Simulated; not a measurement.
**InTe (GaSe-type monolayer): the G0W0 gap against the k mesh**

How dense a mesh does GW need for InTe (GaSe-type monolayer), and how does the time grow?

Main program and level: unnamed code; G0W0 on PBE, plane waves, PAW; PAW set soft_1.

## Step 1: The starting structure

The cell holds 4 atoms: 2 In and 2 Te. Its edges and angles: a = 4.388 Å, b = 4.388 Å, c = 34.400 Å, α = 90.0°, β = 90.0°, γ = 120.0°. Vacuum lies along c.

As a file:

```cif
data_structure
_symmetry_space_group_name_H-M 'P 1'
_symmetry_Int_Tables_number 1
_cell_length_a 4.3876
_cell_length_b 4.3876
_cell_length_c 34.4000
_cell_angle_alpha 90.000
_cell_angle_beta 90.000
_cell_angle_gamma 120.000
_cell_volume 573.52
loop_
_atom_site_label
_atom_site_type_symbol
_atom_site_fract_x
_atom_site_fract_y
_atom_site_fract_z
_atom_site_occupancy
In1 In 0.33333 0.66667 0.54102 1
In2 In 0.33333 0.66667 0.45898 1
Te3 Te 0.66667 0.33333 0.58115 1
Te4 Te 0.66667 0.33333 0.41885 1
```

The structure was relaxed with PBE. The runs that relaxed it are not among those shown. Spin-orbit coupling is left out unless a step names it. The Coulomb interaction is cut off across the vacuum.

## Step 2: The 3×3×1 mesh

Now the one-shot GW correction: screening in the RPA, then the self-energy of the levels asked for. This step takes PAW set soft_1 files.

Contents of input.yaml:

```yaml
crystal:
  lattice:
    - [4.387624837, 0.0, 0.0]
    - [-2.1938124185, 3.7997945711, 0.0]
    - [0.0, 0.0, 34.4]
  atoms:
    - { symbol: In, position: [0.3333333333, 0.6666666667, 0.541019175] }
    - { symbol: In, position: [0.3333333333, 0.6666666667, 0.458980825] }
    - { symbol: Te, position: [0.6666666667, 0.3333333333, 0.5811509053] }
    - { symbol: Te, position: [0.6666666667, 0.3333333333, 0.4188490947] }
  periodic: [true, true, false]
kpoints:
  mp_grid: { grid: [3, 3, 1] }
hamiltonian:
  xc: pbe
  pseudopotentials: { kind: paw, paw: { folder: soft_1 } }
scf:
  occupations: { method: fixed }
gw:
  n_empty_bands: 698
  ecut_chi: 66.0
  qp_bands: [v2, c2]
  qp_kpoints: band_edges
  screening: { model: contour_deformation }
```

The run is started by

```console
$ dft run input.yaml --threads 3 --pin off --max-ram 92160MiB --backend cuda --events-out ev --progress --plain --runs-dir out --devices 1 --max-vram 13GiB
```

Numbers of over 12 decimals in the logs are rounded to 6 here.

The program printed:

```text
GPUs: using 1 of 1 available (devices: 1).
Engine: dft, x86_64-unknown-linux-gnu
Pseudopotentials: kind: paw
Pseudopotential: In, paw, valence charge 13, recommended cutoff 420 eV (normal), soft_1/In.paw
Pseudopotential: Te, paw, valence charge 16, recommended cutoff 420 eV (normal), soft_1/Te.paw
Functional definition: PBE
  parameter kappa = 0.804
  parameter beta = 0.066725
  exchange = pbe_x(kappa = kappa, mu = beta*pi^2/3)
  correlation = pbe_c(beta = beta)
device memory: the entry about to start is reckoned to put 4.4 GiB on a device that reports 35.4 GiB free (of which the cap on the GPU budget leaves the run 13.0 GiB)
GPU FFT provider: cuFFT
GPU libraries: cuBLAS 13.8.2, cuFFT 12.4.0, cuSOLVER 12.3.4
Crystal: 4 atoms, lattice volume = 573.519 Å³
Basis set: ecut = 420 eV, 11293 PW (Γ)
Bands: 35, of which v1, the nominal top of the filled ones, is band 29 counted from 1 (28 counted from 0)
Symmetry: 12 space group operations
Space group: P-6m2 (ITA 187), of the structure as read, at distance tolerance 8.3e-5 Å
k-points: 3 of 9 (time reversal used)
Non-local potential: In, projectors of the file, l = 0: 2, l = 1: 2, l = 2: 2, l = 3: 1
Non-local potential: Te, projectors of the file, l = 0: 2, l = 1: 2, l = 2: 2, l = 3: 1
PAW form: soft (Blöchl's): semilocal exchange-correlation on the pseudo side does not see the compensation charge
PAW one-centre angular grid: In, 590 points (default); XC on 64 Gauss nodes
PAW one-centre angular grid: Te, 590 points (default); XC on 64 Gauss nodes
Initial density: superposition of atomic densities (neutral atoms: chi_scale 0, normalization atom)
Initial wavefunctions: pseudopotential atomic-orbital guess
GPU buffer pool allocated for 216000 grid points (all kernels)
GPU transforms: local potential and band sums: pruned to the plane-wave sphere, on 30×30×240
Functional: x = pbe(κ = 0.804, μ = 0.219515), c = pbe(β = 0.066725)
iter 1 solved again at ethr=1.88e-3 eV; its pass at ethr=3.10e-3 eV (dr2=1.09e0 eV) is discarded
SCF iter   1: F=—  HF=-25157.170698 eV  |F-HF|=—  |Δ(HF+E_count)|=         —  Δρ=1.08e-2  dr2=1.10e0  ethr=1.88e-3  ⟨swp⟩=1.0  Hψ=560  notcnv=0  defer=12
preconditioner: auto → Resta (q_TF=auto, 1.862 Å⁻¹)  ε∞=1.6  [insulator: Δε(μ)=1.437 eV  Ē_g=12.845 eV  n_scr=74 (ndim 8)  ℏωp=9.6 eV  f_vac=0.718  ε∞_Penn≈1.6  vacuum switching on, ρ_ref=1.2e-2 e/Å³]
SCF iter   2: F=—  HF=-25156.994655 eV  |F-HF|=—  |Δ(HF+E_count)|=   1.76e-1  Δρ=5.91e-3  dr2=3.64e-1  ethr=1.88e-3  ⟨swp⟩=4.7  Hψ=197  notcnv=0  defer=12
SCF iter   3: F=—  HF=-25156.993751 eV  |F-HF|=—  |Δ(HF+E_count)|=   9.04e-4  Δρ=3.30e-3  dr2=2.39e-1  ethr=6.28e-4  ⟨swp⟩=4.3  Hψ=217  notcnv=0  defer=12
SCF iter   4: F=—  HF=-25156.961322 eV  |F-HF|=—  |Δ(HF+E_count)|=   3.24e-2  Δρ=1.03e-3  dr2=5.52e-3  ethr=4.12e-4  ⟨swp⟩=3.0  Hψ=136  notcnv=0  defer=12
SCF iter   5: F=—  HF=-25156.963427 eV  |F-HF|=—  |Δ(HF+E_count)|=   2.10e-3  Δρ=3.10e-4  dr2=4.57e-4  ethr=9.51e-6  ⟨swp⟩=3.3  Hψ=221  notcnv=0  defer=12
SCF iter   6: F=—  HF=-25156.963494 eV  |F-HF|=—  |Δ(HF+E_count)|=   6.65e-5  Δρ=1.08e-4  dr2=4.69e-5  ethr=7.88e-7  ⟨swp⟩=3.3  Hψ=235  notcnv=0  defer=12
SCF iter   7: F=—  HF=-25156.963553 eV  |F-HF|=—  |Δ(HF+E_count)|=   5.87e-5  Δρ=3.75e-5  dr2=1.02e-5  ethr=8.09e-8  ⟨swp⟩=2.7  Hψ=208  notcnv=0  defer=12
SCF iter   8: F=—  HF=-25156.963551 eV  |F-HF|=—  |Δ(HF+E_count)|=   1.30e-6  Δρ=1.23e-5  dr2=1.02e-6  ethr=1.76e-8  ⟨swp⟩=2.3  Hψ=179  notcnv=0  defer=12
SCF iter   9: F=-25156.963551 eV  HF=-25156.963552 eV  |F-HF|=3.94e-8  |Δ(HF+E_count)|=   2.33e-7  Δρ=2.75e-6  dr2=6.25e-8  ethr=1.72e-10  ⟨swp⟩=20.3  Hψ=778  notcnv=0
SCF 1 converged in 9 iterations: F = -25156.963551 eV  dr2 = 6.25e-8
[...]
device memory: the entry about to start is reckoned to put 5.9 GiB (of the 5.9 GiB reckoned in all, the device holds 0.1 GiB already) on a device that reports 35.3 GiB free (of which the cap on the GPU budget leaves the run 12.9 GiB)
NSCF: frozen V_eff on 3 k-points
[...]
device memory: the entry about to start is reckoned to put 11.9 GiB on a device that reports 35.4 GiB free (of which the cap on the GPU budget leaves the run 13.0 GiB)
NSCF: frozen V_eff on 3 k-points
G₀W₀ screening: q 1/3
[... further progress lines ...]
device memory: the entry about to start is reckoned to put 1.4 GiB on a device that reports 35.2 GiB free (of which the cap on the GPU budget leaves the run 13.0 GiB)
NSCF: frozen V_eff on 1 k-points
SCF converged after 9 iterations
Free energy (F): -25156.963551 eV
Harris-Foulkes:  -25156.963552 eV  (|F-HF|=3.94e-8)
Internal energy: -25156.963551 eV  (E = F + TS)
E sigma→0 (E₀):  -25156.963551 eV
Fermi energy:    -5.394621 eV
--- Per-component energies (eV) ---
  E_band       = -1380.273184
  E_kinetic    = 779.344813
  E_local      = -114345.055613  (includes V_loc(G=0)·N_el)
  E_nonlocal   = 786.723843
  E_hartree    = 56563.988473
  E_xc         = -528.769651
  E_vxc        = -379.750535  (∫ρ·V_xc dr)
  E_paw        = -17762.750889  (= ΣΔE_a)
  E_vpaw       = -1349.495519  (= ΣTr[D̂ρ^β])
  E_aug_tail   = 0.000497  (compensation charges beyond the density's cutoff)
  E_ewald      = 49349.554976
  E_smearing   = -0.000000  (= −TS)
  E_closure    = 0.000000  (closes the sum)
  Σ components = -25156.963551   (vs F -25156.963551, Δ=0.00e0)
--- Band table (eV) ---
  k-point 0: bands = [... 25 lower, -5.7563, -5.6446, -5.6446, -5.3946, -4.0165, -3.1423, -1.6197 (-1.6197°), -1.6197 (-1.6197°), ... 2 higher]
  k-point 1: bands = [... 25 lower, -6.8912, -6.5843, -6.3874, -5.8411, -3.4689, -3.2229, -1.3993, -1.3143, ... 2 higher]
  k-point 2: bands = [... 25 lower, -7.8823, -6.9510, -6.6407, -6.4530, -3.0630, -3.0056, -1.5056, -0.8801, ... 2 higher]
  ° read free of the cell's end (the report's vacuum.weakly_bound_levels)
--- G₀W₀: contour deformation, 6 samples at zero and on the imaginary axis and 1 off it, 9 q-points, 698 empty bands' worth ---
  eigenvalues of the whole cell's RPA ε∞ on this k-mesh (on a slab, of 1 + 4πα/V) = 1.2230, 5.0581, 5.0581; static W/v taken at q = 0 is 0.376592
  bands read: the sum over 727 bands ends inside a degenerate multiplet in 1 slot, whose members it reads at an even weight; the widest, k=0: bands 727 to 728 (counted from 1) at 1/2 each
  gw.qp_kpoints: band_edges: 2 of 3 stored k-points solved, in 1 pass; an edge of the gap read off the rows below is read off those points alone
    valence top: of the k-points left out ik 2 came nearest to being solved in a further pass, in band 29 (counted from 1, as in the quasiparticle table): it holds the edge there only if its correction is more favourable than any solved in that band by at least 1.058 eV; those differ by 0.090 eV
    conduction bottom: of the k-points left out ik 2 came nearest to being solved in a further pass, in band 31 (counted from 1, as in the quasiparticle table): it holds the edge there only if its correction is more favourable than any solved in that band by at least 0.901 eV; those differ by 0.183 eV
    ik  band        ε_KS         Σx   Σc(E_QP)       V_xc       Z   E_QP_lin       E_QP  E_QP is
     0    28     -5.6446   -16.3948     1.6890   -14.3103  0.7075    -6.0470    -6.0400  root
     0    29     -5.3946   -13.5983     0.9298   -12.4078  0.7200    -5.6577    -5.6553  root
     0    30     -4.0165    -9.5204    -3.2053   -12.9556  0.7342    -3.7848    -3.7865  root
     0    31     -3.1423    -7.7927    -3.7966   -11.8931  0.7289    -2.8325    -2.8384  root
     1    28     -6.3874   -15.8298     1.8606   -13.5330  0.6975    -6.8336    -6.8236  root
     1    29     -5.8411   -14.1607     1.2159   -12.5937  0.7140    -6.1973    -6.1922  root
     1    30     -3.4689    -9.5285    -3.2857   -13.0707  0.7298    -3.2101    -3.2124  root
     1    31     -3.2229    -6.6115    -3.4293   -10.1613  0.7374    -3.1018    -3.1023  root
```

Elapsed: 23 s, on 1 × NVIDIA H100 80GB HBM3 (shared by 6 runs) with 3 threads of AMD EPYC 7R13 (Zen 3), shared host; peak memory 1.9 GiB; 24 s of CPU time.

Reading the cycles: dr2 is the Hartree energy of the density residual (eV), the measure of convergence; HF is the Harris–Foulkes estimate of the energy, which meets the free energy F at convergence.

This step gave:

```
bands summed                                 : 727
plane waves in the screening matrix          : 651
q-points in the mesh                         : 9
G0W0 gap on the mesh                         : 1.869 eV
k of the valence top                         : 0, 0, 0
k of the conduction bottom                   : 0, 0, 0
starting gap on the mesh                     : 1.378 eV
Z at the valence top                         : 0.7200
Z at the conduction bottom                   : 0.7342
least direct G0W0 gap on the computed points : 1.869 eV
```

The gap on the mesh goes from 1.38 eV to 1.87 eV, a correction of +0.49 eV. Between the two edge states, bare exchange in place of the xc potential would open the gap by 4.63 eV, and correlation takes back 4.14 eV.

## Step 3: The 6×6×1 mesh

Only the mesh changes. It samples the long-range screening, which converges on its own terms.

input.yaml, as its differences from that of step 2:

```diff
@@ -12,3 +12,3 @@
 kpoints:
-  mp_grid: { grid: [3, 3, 1] }
+  mp_grid: { grid: [6, 6, 1] }
 hamiltonian:
```

The program printed:

```text
GPUs: using 1 of 1 available (devices: 1).
[...]
GPU FFT provider: cuFFT
GPU libraries: cuBLAS 13.8.2, cuFFT 12.4.0, cuSOLVER 12.3.4
Crystal: 4 atoms, lattice volume = 573.519 Å³
Basis set: ecut = 420 eV, 11293 PW (Γ)
Bands: 35, of which v1, the nominal top of the filled ones, is band 29 counted from 1 (28 counted from 0)
Symmetry: 12 space group operations
[...]
k-points: 7 of 36 (time reversal used)
[...]
GPU buffer pool allocated for 216000 grid points (all kernels)
[...]
SCF iter   9: F=-25157.290211 eV  HF=-25157.290211 eV  |F-HF|=3.07e-8  |Δ(HF+E_count)|=   1.35e-9  Δρ=3.52e-6  dr2=6.45e-8  ethr=1.72e-10  ⟨swp⟩=21.4  Hψ=1756  notcnv=0
SCF 1 converged in 9 iterations: F = -25157.290211 eV  dr2 = 6.45e-8
[...]
NSCF: frozen V_eff on 7 k-points
[...]
G₀W₀ screening: q 1/7
[... further progress lines ...]
SCF converged after 9 iterations
[...]
0    28     -5.7344   -16.0322     1.2159   -14.3066  0.7303    -6.2528    -6.2441  root
     0    29     -5.4569   -13.9961     0.9777   -12.4408  0.7344    -6.0457    -6.0345  root
     0    30     -4.0774    -9.7468    -2.7924   -12.9852  0.7592    -3.6265    -3.6314  root
     0    31     -3.1981    -8.1379    -3.3241   -11.9053  0.7616    -2.7471    -2.7549  root
     1    28     -6.0151   -15.8199     1.3084   -13.9766  0.7267    -6.5602    -6.5499  root
     1    29     -5.4335   -14.3035     0.9981   -12.7269  0.7351    -6.0230    -6.0120  root
     1    30     -3.2797   -10.2823    -3.0461   -13.8503  0.7471    -2.7497    -2.7579  root
     1    31     -2.7545    -7.1725    -3.3779   -10.9306  0.7558    -2.3693    -2.3744  root
[...]
6    28     -6.7006   -13.9420     1.2727   -12.0312  0.7265    -7.3550    -7.3386  root
     6    29     -6.5220   -15.1518     1.7628   -12.7840  0.7014    -7.1453    -7.1269  root
     6    30     -3.1261    -9.7590    -3.2447   -13.5295  0.7454    -2.5916    -2.6004  root
     6    31     -3.0667    -6.1339    -3.0746    -9.4207  0.7586    -2.8533    -2.8546  root
[key lines of the parts left out:]
Free energy (F): -25157.290211 eV
Fermi energy:    -5.433473 eV
```

Run time: 50 s. Hardware: 1 × NVIDIA H100 80GB HBM3 (shared by 6 runs) with 3 threads; peak memory 2.8 GiB.

Numbers from this step:

```
bands summed                                 : 727
plane waves in the screening matrix          : 651
q-points in the mesh                         : 36
G0W0 gap on the mesh                         : 2.381 eV
k of the valence top                         : 0, 0.1667, 0
k of the conduction bottom                   : 0, 0, 0
starting gap on the mesh                     : 1.356 eV
Z at the valence top                         : 0.7351
Z at the conduction bottom                   : 0.7592
least direct G0W0 gap on the computed points : 2.403 eV
```

Against the run with 3×3×1 mesh, 698 empty bands, screening to 66 eV, PAW set soft_1 files, the gap moves by +0.51 eV, while the start moved by −0.02 eV. A band edge is found at another k point on this mesh.

## Step 4: The 9×9×1 mesh

input.yaml, as its differences from that of step 3:

```diff
@@ -12,3 +12,3 @@
 kpoints:
-  mp_grid: { grid: [6, 6, 1] }
+  mp_grid: { grid: [9, 9, 1] }
 hamiltonian:
```

The program printed:

```text
GPUs: using 1 of 1 available (devices: 1).
[...]
GPU FFT provider: cuFFT
GPU libraries: cuBLAS 13.8.2, cuFFT 12.4.0, cuSOLVER 12.3.4
Crystal: 4 atoms, lattice volume = 573.519 Å³
Basis set: ecut = 420 eV, 11293 PW (Γ)
Bands: 35, of which v1, the nominal top of the filled ones, is band 29 counted from 1 (28 counted from 0)
Symmetry: 12 space group operations
[...]
k-points: 12 of 81 (time reversal used)
[...]
1    31     -2.7077    -8.2725    -3.3724   -12.1246  0.7597    -2.2202    -2.2280  root
[...]
11    28     -6.7034   -13.9518     1.2501   -12.0320  0.7309    -7.3891    -7.3731  root
    11    29     -6.5256   -15.1574     1.7418   -12.7851  0.7063    -7.1757    -7.1561  root
    11    30     -3.1293    -9.7468    -3.2265   -13.5309  0.7500    -2.5631    -2.5718  root
    11    31     -3.0694    -6.1371    -3.0480    -9.4209  0.7641    -2.8322    -2.8336  root
[key lines of the parts left out:]
SCF converged after 9 iterations
Free energy (F): -25157.298637 eV
Fermi energy:    -5.407595 eV
```

Wall time 2.9 min (1 × NVIDIA H100 80GB HBM3 (shared by 6 runs) with 3 threads); peak memory 4 GiB.

Numbers from this step:

```yaml
bands_summed: 727
plane_waves_in_the_screening_matrix: 651
g0w0_gap_on_the_mesh: 2.413 eV
k_of_the_valence_top: 0, 0.1111, 0
k_of_the_conduction_bottom: 0, 0, 0
starting_gap_on_the_mesh: 1.327 eV
least_direct_g0w0_gap_on_the_computed_points: 2.467 eV
```

Against the run with 6×6×1 mesh, 698 empty bands, screening to 66 eV, PAW set soft_1 files, the gap moves by +0.03 eV, while the start moved by −0.03 eV. A band edge is found at another k point on this mesh.

## Step 5: The meshes together

Times are wall times on 1 × NVIDIA H100 80GB HBM3 (shared by 6 runs) with 3 threads of AMD EPYC 7R13 (Zen 3), shared host, good to a factor of about two.

| mesh | points | irreducible | start (eV) | G0W0 (eV) | shift (eV) | mean of 1 + 4πα/V (set by the cell height) | time |
| --- | --- | --- | --- | --- | --- | --- | --- |
| 3×3×1 | 9 | 3 | 1.378 | 1.869 | +0.491 | 3.78 | 23 s |
| 6×6×1 | 36 | 7 | 1.356 | 2.381 | +1.024 | 2.60 | 50 s |
| 9×9×1 | 81 | 12 | 1.327 | 2.413 | +1.086 | 2.44 | 2.9 min |

## Step 6: What came out

```
3×3×1    : 1.869 eV (shift +0.491)
6×6×1    : 2.381 eV (shift +1.024)
9×9×1    : 2.413 eV (shift +1.086)
settings : PBE start, 698 empty bands, 66 eV
```

**Reading.** The shift is +0.49 eV on 3×3×1 and +1.09 eV on 9×9×1. On 9×9×1 the edges lie at (0.000, 0.111, 0.000) and Γ, on 6×6×1 at (0.000, 0.167, 0.000) and Γ, so these two shifts belong to different pairs of states. The mean of 1 + 4πα/V (set by the cell height) ranges from 2.44 to 3.78 and ends at 2.44; the coarsest mesh overstates it. The starting gap changes too, by 0.05 eV, since the meshes hold different points and converge the density differently. From 9 to 81 points the time grows 7.5-fold. Bands and cutoff are modest here, so the values stand off the basis limit. The many-body steps are scalar-relativistic: spin-orbit coupling is not in them.

[Paths, hosts, dates, memory and timing lines, banners, echoed tables and standing remarks are left out of the program output.]

[Logs are printed without paths, hosts, clocks, repeated set-up lines and the standing remarks that a program may print on its own settings, such as how far it seeks lower states.]

[Runs of the session that timed out or met a known fault of the program may be left out.]

[Cells called generated may have been cut or substituted from an entry of the Crystallography Open Database or the Materials Project.]

[Hosts, paths, dates, database ids (printed as entryN), source tags and the programs' standing remarks are cut or masked in the printed files.]
